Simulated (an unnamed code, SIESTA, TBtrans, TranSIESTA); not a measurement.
# Transport through Ca(111) with the stacking steps - + -, part 3 of 4

Aim: how much does the transmission of Ca(111) with the stacking steps - + - hang on the level of theory? The current runs along the third cell vector; the first and last atoms are layers of the leads.

SIESTA 5.4.2, TranSIESTA 5.4.2, TBtrans 5.4.2 and the unnamed code; PBE, numerical atomic orbitals (DZP), PseudoDojo norm-conserving files converted to PSML; other levels are named step by step (the session's first sound run).

So far, conductance (G₀): step 4 (transmission at zero bias, case PBE, DZP) 1.07. Also open channels of the lead: step 4 1.20.

## (6) The junction at zero bias, case basis TZP, energy shift 0.002 Ry

This step: PBE, numerical atomic orbitals (TZP), PseudoDojo norm-conserving files converted to PSML; open system by non-equilibrium Green functions (TranSIESTA 5.4.2).

Changed here: basis TZP, energy shift 0.002 Ry. A smaller basis is cheaper as a rule and a larger one more complete; the conductance shows what that is worth. The electrode was run again at this level first.

DEV.fdf

```
SystemLabel DEV
NumberOfAtoms 16
NumberOfSpecies 1
%block ChemicalSpeciesLabel
  1 20 Ca
%endblock ChemicalSpeciesLabel
LatticeConstant 1.0 Ang
%block LatticeVectors
  3.903229 0.000000 0.000000
  1.951615 3.380296 0.000000
  0.000000 0.000000 50.991576
%endblock LatticeVectors
AtomicCoordinatesFormat Ang
%block AtomicCoordinatesAndAtomicSpecies
  0.000000 0.000000 1.593487 1
  1.951615 1.126765 4.780460 1
  3.903229 2.253531 7.967434 1
  0.000000 0.000000 11.154407 1
  1.951615 1.126765 14.341381 1
  3.903229 2.253531 17.528354 1
  1.951615 1.126765 20.715328 1
  3.903229 2.253531 23.902301 1
  1.951615 1.126765 27.089275 1
  3.903229 2.253531 30.276248 1
  0.000000 0.000000 33.463222 1
  1.951615 1.126765 36.650195 1
  3.903229 2.253531 39.837169 1
  0.000000 0.000000 43.024142 1
  1.951615 1.126765 46.211116 1
  3.903229 2.253531 49.398089 1
%endblock AtomicCoordinatesAndAtomicSpecies
XC.Functional GGA
XC.Authors PBE
PAO.BasisSize TZP
PAO.EnergyShift 0.002 Ry
PAO.SplitNorm 0.15
Mesh.Cutoff 300 Ry
ElectronicTemperature 300 K
Spin non-polarized
MaxSCFIterations 200
SCF.MustConverge true
SCF.DM.Tolerance 0.002
SCF.H.Tolerance 0.03 eV
TS.SCF.DM.Tolerance 0.0001
TS.SCF.H.Tolerance 2.205e-04 Ry
SCF.Mixer.Method Pulay
SCF.Mixer.Weight 0.05
SCF.Mixer.History 10
WriteMullikenPop 1
%block kgrid.MonkhorstPack
  8 0 0 0.0
  0 8 0 0.0
  0 0 2 0.0
%endblock kgrid.MonkhorstPack
%block TS.Elecs
  Left
  Right
%endblock TS.Elecs
%block TS.Elec.Left
  HS ELEC.TSHS
  DM-init bulk
  chemical-potential Left
  semi-inf-direction -A3
  electrode-position 1
  bulk true
  Eta 0.0001 eV
  Out-of-core true
  tbt.Out-of-core false
%endblock TS.Elec.Left
%block TS.Elec.Right
  HS ELEC.TSHS
  DM-init bulk
  chemical-potential Right
  semi-inf-direction +A3
  electrode-position end -1
  bulk true
  Eta 0.0001 eV
  Out-of-core true
  tbt.Out-of-core false
%endblock TS.Elec.Right
%block TS.ChemPots
  Left
  Right
%endblock TS.ChemPots
%block TS.ChemPot.Left
  mu V/2
  contour.eq
    begin
      C-Left
      T-Left
    end
%endblock TS.ChemPot.Left
%block TS.Contour.C-Left
  part circle
  from -70.0 eV + V/2 to -10 kT + V/2
  points 40
  method g-legendre
%endblock TS.Contour.C-Left
%block TS.Contour.T-Left
  part tail
  from prev to inf
  points 10
  method g-fermi
%endblock TS.Contour.T-Left
%block TS.ChemPot.Right
  mu -V/2
  contour.eq
    begin
      C-Right
      T-Right
    end
%endblock TS.ChemPot.Right
%block TS.Contour.C-Right
  part circle
  from -70.0 eV - V/2 to -10 kT - V/2
  points 40
  method g-legendre
%endblock TS.Contour.C-Right
%block TS.Contour.T-Right
  part tail
  from prev to inf
  points 10
  method g-fermi
%endblock TS.Contour.T-Right
TS.Elecs.Neglect.Principal true
TS.Contours.Eq.Pole 2.5 eV
%block TS.Contours.nEq
  neq
%endblock TS.Contours.nEq
%block TS.Contour.nEq.neq
  part line
  from -|V|/2 - 5 kT to |V|/2 + 5 kT
  delta 0.02 eV
  method mid-rule
%endblock TS.Contour.nEq.neq
Diag.ParallelOverK true
SaveElectrostaticPotential true
DM.UseSaveDM true
SolutionMethod transiesta
TS.Voltage 0 eV
TS.SCF.dQ.Converge false
TS.Contours.nEq.Eta 0.005 eV
```

Command:

```console
> OMP_NUM_THREADS=1 mpirun -n 4 siesta DEV.fdf > long.scf0.out
```

Output:

```text
[...]
initatomlists: Number of atoms, orbitals, and projectors:     16   160   288
siesta: k-grid: Number of k-points = 77
ts: Voltage                                         =    0.0000 Volts
Attempting to read DM, EDM from TSDE file... Failed...
Attempting to read DM from file... Failed...
InitMesh: MESH = 36 x 36 x 540 = 699840
[...]
iscf     Eharris(eV)        E_KS(eV)     FreeEng(eV)     dDmax    Ef(eV) dHmax(eV)
[...]
ts-scf:   18   -19507.802094   -19507.804822   -19507.804822  0.000483 -4.136037  0.001023
[...]
ts-scf:   20   -19507.809222   -19507.807998   -19507.807998  0.000109 -4.136037  0.000944
ts-q:    99.745    29.746     0.256    29.746     0.256  0.234E-02
ts-scf:   21   -19507.808266   -19507.808129   -19507.808129  0.000043 -4.136037  0.000336
[...]
SCF Convergence by DM+H criterion
max |DM_out - DM_in|         :     0.0000426739
max |H_out - H_in|      (eV) :     0.0003359724
     Q(TS) - Q(dev)          :     0.0023361592
SCF cycle converged after 21 iterations
Total charge                  [Q]  :    160.00234
Excess charge                [dQ]  :  2.33616E-03
siesta:         Total =  -16840.844968
siesta:         Fermi =      -4.136037
Job completed
```

The open region is not held to a fixed charge; it ends 0.0023 electron over neutrality, which is small.

## (7) Transmission at zero bias, case basis TZP, energy shift 0.002 Ry

This step: PBE, numerical atomic orbitals (TZP), PseudoDojo norm-conserving files converted to PSML; open system by non-equilibrium Green functions (TBtrans 5.4.2).

TBT.fdf

```
TS.Voltage 0 eV
%block TBT.k
  14 0 0 0.0
  0 14 0 0.0
  0 0 1 0.0
%endblock TBT.k
%block TBT.Contour.line
  from -1.02 eV to 1.02 eV
  delta 0.04 eV
  method mid-rule
%endblock TBT.Contour.line
TBT.T.Bulk true
TBT.DOS.Gf true
TBT.T.Eig 0
TBT.Elecs.Eta 0.0001 eV
%include DEV.fdf
```

Command:

```console
> OMP_NUM_THREADS=1 mpirun -n 4 tbtrans TBT.fdf > long.tbt0.out
```

Output:

```text
[set-up: chosen lines alone; mixer, timer, moment and ruler lines and repeats of a warning are left out throughout]
                           *  WELCOME TO TBtrans  *
reinit: Reading from file TBT.fdf
reinit: System Label: DEV
tbt: Number of transport k-points = 100
tbt: Electronic temperature (reference)             =  300.0000 K
tbt: No applied bias
tbt:           >> Electrodes <<
tbt: >> Left
tbt:   Chemical shift                               =    0.000000 eV
tbt:   Electronic temperature                       =  300.000000 K
[...]
tbt:   Electronic temperature                       =  300.000000 K
tbt:   Electrode self-energy imaginary Eta          =  0.1000E-03 eV
ts:              >> TBtrans contour <<
 Left principal cell is perfect!
 Right principal cell is perfect!
Region (10): [A]-device
  [ 4 -- 13 ]
  [ 1 -- 3 ]
  [ 4 -- 6 ]
  [ 14 -- 16 ]
  [ 11 -- 13 ]
Region (4): [TRI] device region
tbt: Estimated file size of DEV.TBT.nc: 3.178 MB
[...]
Currents (ensure entire Fermi function window):
Left -> Right, V [V] / I [A]:  0.00000     V /  0.00000     A
Left -> Right, V [V] / P [W]:  0.00000     V /  0.00000     W
```

One spin. Transmission against energy, zero at the Fermi level:

| energy (eV) | transmission |
| --- | --- |
| -1.000 | 0.964 |
| -0.960 | 0.975 |
| -0.880 | 1.01 |
| -0.840 | 1.05 |
| -0.800 | 1.07 |
| -0.720 | 1.07 |
| -0.680 | 1.07 |
| -0.640 | 1.07 |
| -0.560 | 1.06 |
| -0.520 | 1.07 |
| -0.440 | 1.10 |
| -0.400 | 1.12 |
| -0.360 | 1.12 |
| -0.280 | 1.10 |
| -0.240 | 1.04 |
| -0.200 | 1.05 |
| -0.120 | 1.09 |
| -0.080 | 1.06 |
| -0.040 | 1.06 |
| 0.000 | 1.10 |
| 0.040 | 1.10 |
| 0.080 | 1.15 |
| 0.120 | 1.06 |
| 0.200 | 1.09 |
| 0.240 | 0.992 |
| 0.280 | 0.996 |
| 0.360 | 0.959 |
| 0.400 | 1.00 |
| 0.440 | 0.972 |
| 0.520 | 1.06 |
| 0.560 | 1.01 |
| 0.640 | 1.01 |
| 0.680 | 1.07 |
| 0.720 | 1.20 |
| 0.800 | 1.22 |
| 0.840 | 1.16 |
| 0.880 | 1.16 |
| 0.960 | 1.21 |
| 1.000 | 1.22 |

The conductance is 1.09 G0, 1.9 % over that of the case PBE, DZP. Per area that is a resistance of 0.00156 Ω µm², or 0.126 fΩ m² once the contact resistance of the lead's 1.184 channels (thermal mean) is taken off.

## (8) The junction at zero bias

This step: PBE, numerical atomic orbitals (DZ), PseudoDojo norm-conserving files converted to PSML; open system by non-equilibrium Green functions (TranSIESTA 5.4.2).

Changed here: basis DZ. A smaller basis is cheaper as a rule and a larger one more complete; the conductance shows what that is worth. The electrode was run again at this level first.

Changes to DEV.fdf since step 6:

```diff
@@ -33,4 +33,4 @@
 XC.Authors PBE
-PAO.BasisSize TZP
-PAO.EnergyShift 0.002 Ry
+PAO.BasisSize DZ
+PAO.EnergyShift 0.01 Ry
 PAO.SplitNorm 0.15
```

Command:

```console
> OMP_NUM_THREADS=1 mpirun -n 4 siesta DEV.fdf > dz.scf0.out
```

Output:

```text
[...]
initatomlists: Number of atoms, orbitals, and projectors:     16    96   288
siesta: k-grid: Number of k-points = 77
ts: Voltage                                         =    0.0000 Volts
Attempting to read DM, EDM from TSDE file... Failed...
Attempting to read DM from file... Failed...
InitMesh: MESH = 36 x 36 x 540 = 699840
[...]
iscf     Eharris(eV)        E_KS(eV)     FreeEng(eV)     dDmax    Ef(eV) dHmax(eV)
[...]
ts-scf:    7   -19533.968181   -19533.975859   -19533.975859  0.004414  2.647926  0.002431
ts-q:   101.141    31.147    -1.133    31.147    -1.134  0.210E-01
ts-scf:    8   -19533.977148   -19533.976497   -19533.976497  0.000338  2.647926  0.004553
ts-q:   101.142    31.147    -1.133    31.147    -1.134  0.209E-01
ts-scf:    9   -19533.974322   -19533.975420   -19533.975420  0.000670  2.647926  0.000377
ts-q:   101.142    31.147    -1.133    31.147    -1.134  0.209E-01
ts-scf:   10   -19533.975537   -19533.975478   -19533.975478  0.000047  2.647926  0.000030
[...]
SCF Convergence by DM+H criterion
max |DM_out - DM_in|         :     0.0000467796
max |H_out - H_in|      (eV) :     0.0000303384
     Q(TS) - Q(dev)          :     0.0208895002
SCF cycle converged after 10 iterations
Total charge                  [Q]  :    160.02089
Excess charge                [dQ]  :  2.08895E-02
siesta:         Total =  -16813.100528
siesta:         Fermi =       2.647926
Job completed
```

The run finished with changed settings (basis = "DZ"); it serves as a test.

At this level the lead has no channel at the Fermi level, though it is a metal at the first level: this basis is too small to describe it, and what T shows is the broadening's floor.

Side by side:

| quantity | this run | sound run | difference |
| --- | --- | --- | --- |
| orbitals | 96 | 144 | -48 |
| excess charge of the open region (e) | 0.0209 | 0.00146 | 0.0194 |

One result that differs is the excess charge of the open region, 0.0209 e against 0.00146 e.

## (9) Transmission at zero bias

This step: PBE, numerical atomic orbitals (DZ), PseudoDojo norm-conserving files converted to PSML; open system by non-equilibrium Green functions (TBtrans 5.4.2).

TBT.fdf is that of step 7.

Command:

```console
> OMP_NUM_THREADS=1 mpirun -n 4 tbtrans TBT.fdf > dz.tbt0.out
```

Output:

```text
[set-up: chosen lines alone; mixer, timer, moment and ruler lines and repeats of a warning are left out throughout]
                           *  WELCOME TO TBtrans  *
reinit: Reading from file TBT.fdf
reinit: System Label: DEV
tbt: Number of transport k-points = 100
tbt: Electronic temperature (reference)             =  300.0000 K
tbt: No applied bias
tbt:           >> Electrodes <<
tbt: >> Left
tbt:   Chemical shift                               =    0.000000 eV
tbt:   Electronic temperature                       =  300.000000 K
tbt:   Electrode self-energy imaginary Eta          =  0.1000E-03 eV
tbt: >> Right
tbt:   Chemical shift                               =    0.000000 eV
tbt:   Electronic temperature                       =  300.000000 K
tbt:   Electrode self-energy imaginary Eta          =  0.1000E-03 eV
ts:              >> TBtrans contour <<
 Left principal cell is perfect!
 Right principal cell is perfect!
Region (10): [A]-device
  [ 4 -- 13 ]
  [ 1 -- 3 ]
  [ 4 -- 5 ]
  [ 14 -- 16 ]
  [ 12 -- 13 ]
Region (6): [TRI] device region
tbt: Estimated file size of DEV.TBT.nc: 1.933 MB
[...]
Currents (ensure entire Fermi function window):
Left -> Right, V [V] / I [A]:  0.00000     V /  0.00000     A
Left -> Right, V [V] / P [W]:  0.00000     V /  0.00000     W
```

The run finished with changed settings (basis = "DZ"); it serves as a test.

At this level the lead has no channel at the Fermi level, though it is a metal at the first level: this basis is too small to describe it, and what T shows is the broadening's floor.

## (10) Self-consistent junction, 0 V

This step: PBE, numerical atomic orbitals (SZ), PseudoDojo norm-conserving files converted to PSML; open system by non-equilibrium Green functions (TranSIESTA 5.4.2).

Changed here: basis SZ. A smaller basis is cheaper as a rule and a larger one more complete; the conductance shows what that is worth. The electrode was run again at this level first.

Changes to DEV.fdf since step 8:

```diff
@@ -33,3 +33,3 @@
 XC.Authors PBE
-PAO.BasisSize DZ
+PAO.BasisSize SZ
 PAO.EnergyShift 0.01 Ry
```

Command:

```console
> OMP_NUM_THREADS=1 mpirun -n 4 siesta DEV.fdf > sz.scf0.out
```

Output:

```text
[...]
initatomlists: Number of atoms, orbitals, and projectors:     16    80   288
siesta: k-grid: Number of k-points = 77
ts: Voltage                                         =    0.0000 Volts
Attempting to read DM, EDM from TSDE file... Failed...
Attempting to read DM from file... Failed...
InitMesh: MESH = 36 x 36 x 540 = 699840
[...]
iscf     Eharris(eV)        E_KS(eV)     FreeEng(eV)     dDmax    Ef(eV) dHmax(eV)
[...]
ts-scf:   12   -19570.418786   -19570.418621   -19570.418621  0.000054  0.654468  0.014374
ts-q:   100.527    30.534    -0.532    30.534    -0.532 -0.394E-02
ts-scf:   13   -19570.419772   -19570.419196   -19570.419196  0.000187  0.654468  0.036756
ts-q:   100.528    30.534    -0.533    30.534    -0.532 -0.333E-02
ts-scf:   14   -19570.416894   -19570.418051   -19570.418051  0.000372  0.654468  0.008894
ts-q:   100.528    30.534    -0.533    30.534    -0.532 -0.344E-02
ts-scf:   15   -19570.418485   -19570.418267   -19570.418267  0.000070  0.654468  0.000052
[...]
SCF Convergence by DM+H criterion
max |DM_out - DM_in|         :     0.0000703891
max |H_out - H_in|      (eV) :     0.0000517710
     Q(TS) - Q(dev)          :    -0.0034382310
SCF cycle converged after 15 iterations
Total charge                  [Q]  :    159.99656
Excess charge                [dQ]  : -3.43823E-03
siesta:         Total =  -16796.195283
siesta:         Fermi =       0.654468
Job completed
```

The run finished with changed settings (basis = "SZ"); it serves as a test.

At this level the lead has no channel at the Fermi level, though it is a metal at the first level: this basis is too small to describe it, and what T shows is the broadening's floor.

The two runs compared:

| quantity | this run | sound run | difference |
| --- | --- | --- | --- |
| orbitals | 80 | 144 | -64 |
| excess charge of the open region (e) | -0.00344 | 0.00146 | -0.0049 |

## (11) T(E) at 0 V

This step: PBE, numerical atomic orbitals (SZ), PseudoDojo norm-conserving files converted to PSML; open system by non-equilibrium Green functions (TBtrans 5.4.2).

TBT.fdf is that of step 9.

Command:

```console
> OMP_NUM_THREADS=1 mpirun -n 4 tbtrans TBT.fdf > sz.tbt0.out
```

Output:

```text
[set-up: chosen lines alone; mixer, timer, moment and ruler lines and repeats of a warning are left out throughout]
                           *  WELCOME TO TBtrans  *
reinit: Reading from file TBT.fdf
reinit: System Label: DEV
tbt: Number of transport k-points = 100
tbt: Electronic temperature (reference)             =  300.0000 K
tbt: No applied bias
tbt:           >> Electrodes <<
tbt: >> Left
tbt:   Chemical shift                               =    0.000000 eV
tbt:   Electronic temperature                       =  300.000000 K
tbt:   Electrode self-energy imaginary Eta          =  0.1000E-03 eV
tbt: >> Right
tbt:   Chemical shift                               =    0.000000 eV
tbt:   Electronic temperature                       =  300.000000 K
tbt:   Electrode self-energy imaginary Eta          =  0.1000E-03 eV
ts:              >> TBtrans contour <<
 Left principal cell is perfect!
 Right principal cell is perfect!
Region (10): [A]-device
  [ 4 -- 13 ]
  [ 1 -- 3 ]
  [ 4 -- 5 ]
  [ 14 -- 16 ]
  [ 12 -- 13 ]
Region (6): [TRI] device region
tbt: Estimated file size of DEV.TBT.nc: 1.621 MB
[...]
Currents (ensure entire Fermi function window):
Left -> Right, V [V] / I [A]:  0.00000     V /  0.00000     A
Left -> Right, V [V] / P [W]:  0.00000     V /  0.00000     W
```

The run finished with changed settings (basis = "SZ"); it serves as a test.

At this level the lead has no channel at the Fermi level, though it is a metal at the first level: this basis is too small to describe it, and what T shows is the broadening's floor.

## (12) The junction at zero bias, case periodic cell

This step: PBE, numerical atomic orbitals (DZP), PseudoDojo norm-conserving files converted to PSML; periodic run of the junction (SIESTA 5.4.2).

Changed here: periodic cell. A periodic run needs no contour and no self-energies in its cycle; at zero bias it agrees with the open one where the leads screen well.

Changes to DEV.fdf since step 10:

```diff
@@ -33,3 +33,3 @@
 XC.Authors PBE
-PAO.BasisSize SZ
+PAO.BasisSize DZP
 PAO.EnergyShift 0.01 Ry
@@ -41,6 +41,4 @@
 SCF.MustConverge true
-SCF.DM.Tolerance 0.002
-SCF.H.Tolerance 0.03 eV
-TS.SCF.DM.Tolerance 0.0001
-TS.SCF.H.Tolerance 2.205e-04 Ry
+SCF.DM.Tolerance 0.0001
+SCF.H.Tolerance 0.001 eV
 SCF.Mixer.Method Pulay
@@ -138,5 +136,3 @@
 DM.UseSaveDM true
-SolutionMethod transiesta
-TS.Voltage 0 eV
-TS.SCF.dQ.Converge false
-TS.Contours.nEq.Eta 0.005 eV
+SolutionMethod diagon
+TS.HS.Save true
```

Command:

```console
> OMP_NUM_THREADS=1 mpirun -n 4 siesta DEV.fdf > periodic.scf0.out
```

Output:

```text
[...]
initatomlists: Number of atoms, orbitals, and projectors:     16   144   288
siesta: k-grid: Number of k-points = 77
Attempting to read DM from file... Failed...
InitMesh: MESH = 36 x 36 x 540 = 699840
[...]
iscf     Eharris(eV)        E_KS(eV)     FreeEng(eV)     dDmax    Ef(eV) dHmax(eV)
[...]
scf:   12   -16833.573320   -16833.573295   -16833.593521  0.000986 -3.094498  0.002605
   scf:   13   -16833.573294   -16833.573295   -16833.593521  0.000079 -3.094732  0.001250
   scf:   14   -16833.573294   -16833.573294   -16833.593522  0.000111 -3.094925  0.000346
   scf:   15   -16833.573294   -16833.573294   -16833.593522  0.000013 -3.094934  0.000283
[...]
SCF Convergence by DM+H criterion
max |DM_out - DM_in|         :     0.0000132317
max |H_out - H_in|      (eV) :     0.0002826391
SCF cycle converged after 15 iterations
siesta:         Total =  -16833.573294
siesta:         Fermi =      -3.094934
Job completed
```

Counted from each run's Fermi level, the end layer's on-site energies lie 0.011 eV from those of the bulk electrode, a small step on average.

## (13) T(E) at 0 V, case periodic cell

This step: PBE, numerical atomic orbitals (DZP), PseudoDojo norm-conserving files converted to PSML; Hamiltonian of the periodic cell between leads' self-energies (TBtrans 5.4.2).

Changes to TBT.fdf since step 11:

```diff
@@ -1,2 +1,3 @@
 TS.Voltage 0 eV
+TBT.HS DEV.TSHS
 %block TBT.k
```

Command:

```console
> OMP_NUM_THREADS=1 mpirun -n 4 tbtrans TBT.fdf > periodic.tbt0.out
```

Output:

```text
[set-up: chosen lines alone; mixer, timer, moment and ruler lines and repeats of a warning are left out throughout]
                           *  WELCOME TO TBtrans  *
reinit: Reading from file TBT.fdf
reinit: System Label: DEV
tbt: Number of transport k-points = 100
tbt: Electronic temperature (reference)             =  300.0000 K
tbt: No applied bias
tbt:           >> Electrodes <<
tbt: >> Left
tbt:   Chemical shift                               =    0.000000 eV
tbt:   Electronic temperature                       =  300.000000 K
[...]
tbt:   Electronic temperature                       =  300.000000 K
tbt:   Electrode self-energy imaginary Eta          =  0.1000E-03 eV
ts:              >> TBtrans contour <<
 Left principal cell is perfect!
 Right principal cell is perfect!
Region (10): [A]-device
  [ 4 -- 13 ]
  [ 1 -- 3 ]
  [ 4 -- 5 ]
  [ 14 -- 16 ]
  [ 12 -- 13 ]
Region (6): [TRI] device region
tbt: Estimated file size of DEV.TBT.nc: 2.867 MB
[...]
Currents (ensure entire Fermi function window):
Left -> Right, V [V] / I [A]:  0.00000     V /  0.00000     A
Left -> Right, V [V] / P [W]:  0.00000     V /  0.00000     W
```

One spin. Table of transmission by energy, zero at the Fermi level:

| energy (eV) | transmission |
| --- | --- |
| -1.000 | 0.995 |
| -0.920 | 0.983 |
| -0.840 | 1.07 |
| -0.800 | 0.954 |
| -0.720 | 1.03 |
| -0.600 | 1.12 |
| -0.520 | 1.06 |
| -0.440 | 1.08 |
| -0.360 | 1.09 |
| -0.320 | 1.04 |
| -0.240 | 1.02 |
| -0.160 | 1.05 |
| -0.040 | 1.06 |
| 0.000 | 1.06 |
| 0.040 | 1.12 |
| 0.160 | 0.927 |
| 0.240 | 0.956 |
| 0.320 | 0.915 |
| 0.440 | 0.897 |
| 0.520 | 0.822 |
| 0.600 | 0.947 |
| 0.720 | 1.14 |
| 0.800 | 1.15 |
| 0.920 | 1.21 |
| 1.000 | 1.21 |

The conductance is 1.07 G0, within 0.5 % of that of the case PBE, DZP. Per area that is a resistance of 0.00160 Ω µm², or 0.183 fΩ m² once the contact resistance of the lead's 1.206 channels (thermal mean) is taken off.

[end of part 3 of 4]

[Logs are printed without paths, hosts, clocks, repeated set-up lines and the standing remarks that a program may print on its own settings, such as how far it seeks lower states.]

[Hosts, paths, dates, database ids (printed as entryN), source tags and the programs' standing remarks are cut or masked in the printed files.]

[The hand estimate by Mott's formula is printed only where it lies within 25 % of the full integral.]
